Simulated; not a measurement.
## GeCl2 (model cell, started as rutile), mode at Γ of 100.9i cm⁻¹, pattern of space group no. 38: energy from the parent against largest atomic shift, fitted and tested on a withheld row

System: GeCl2 (model cell, started as rutile), mode at Γ of 100.9i cm⁻¹, pattern of space group no. 38, 2 Ge and 4 Cl in the cell. Cell as run: a = 6.321, b = 6.321, c = 3.945 Å, angles 90.0, 90.0, 90.0°, 6 atoms. From the study “GeCl2 (model cell, started as rutile): following an unstable mode”.

Method: DFT r2SCAN, scalar-relativistic, plane waves, PAW. Settings shared by all rows: cutoff 500 eV. Each path keeps the symmetry of its pattern, so a lower phase may lie along a pattern not tried. The starting cell was built on a prototype and not taken from a measurement, so the phase need not exist.

The table, with one value held back:

```
largest atomic shift (Å)  energy from the parent (meV/atom)
                       0                               0.00
                    0.04                              -0.54
                    0.08                              -1.91
                    0.14                              -3.95
                    0.22                                  ?
                    0.32                              39.73
```

**Question.** Fit the rows given and predict the energy from the parent at largest atomic shift = 0.22 Å.

**Law.** Measured from the parent, where it is zero, the energy is expanded in even powers of the amplitude, as for a mode whose two signs are alike. In symbols, E = c2 u² + c4 u⁴ + c6 u⁶, with energy from the parent in meV/atom.

**Fit.** Least squares on 4 rows gives c2 = -346.173, c4 = 7430.05 and c6 = -2543.99.

```
largest atomic shift (Å)  computed     fit  computed − fit
                    0.04     -0.54  -0.535          -0.005
                    0.08     -1.91  -1.912           0.002
                    0.14     -3.95  -3.950           0.000
                    0.32     39.73  39.730           0.000
```

The quadratic term is negative, so the parent is unstable along this mode; the fit's minimum lies at u = 0.154 Å, 4.06 meV/atom down.

**Prediction.** At largest atomic shift = 0.22 Å the law predicts 0.362 meV/atom. The computed value is 0.27 meV/atom, 0.092 below the prediction. The row lies between fitted rows, so this is an interpolation.

Measured cost of this study's runs, whether or not they are used above (GeCl2, cutoff 500 eV), all on 8 threads of Arm Neoverse N1, shared host:

| run | level | atoms | k-mesh | q-mesh | runs | wall time |
| --- | --- | --- | --- | --- | --- | --- |
| SCF | r2SCAN | 6 | 4×4×4 | – | 1 | 3.2 s |
| cell relaxation | r2SCAN | 6 | 4×4×6 | – | 1 | 19 s |
| SCF | r2SCAN, spin-orbit | 6 | 4×4×6 | – | 1 | 23 s |
| cell relaxation | r2SCAN | 6 | 4×4×8 | – | 2 | 14 s to 2.9 min each |
| DFPT phonons | r2SCAN | 6 | 4×4×8 | – | 1 | 4.4 min |
| DFPT phonons | r2SCAN | 6 | 4×4×8 | 1×1×2 | 1 | 4.8 min |
| SCF | r2SCAN | 12 | 4×4×4 | – | 21 | 11 to 21 s each |
| cell relaxation | r2SCAN | 12 | 4×4×4 | – | 3 | 1.9 to 2.9 min each |
| SCF | r2SCAN | 6 | 4×4×8 | – | 13 | 4.5 to 12 s each |
| cell relaxation | r2SCAN | 6 | 6×4×4 | – | 1 | 68 s |
| DFPT phonons | r2SCAN | 6 | 6×4×4 | – | 1 | 8.5 min |

[Logs are printed without paths, hosts, clocks, repeated set-up lines and the standing remarks that a program may print on its own settings, such as how far it seeks lower states.]

[Hosts, paths, dates, database ids (printed as entryN), source tags and the programs' standing remarks are cut or masked in the printed files.]
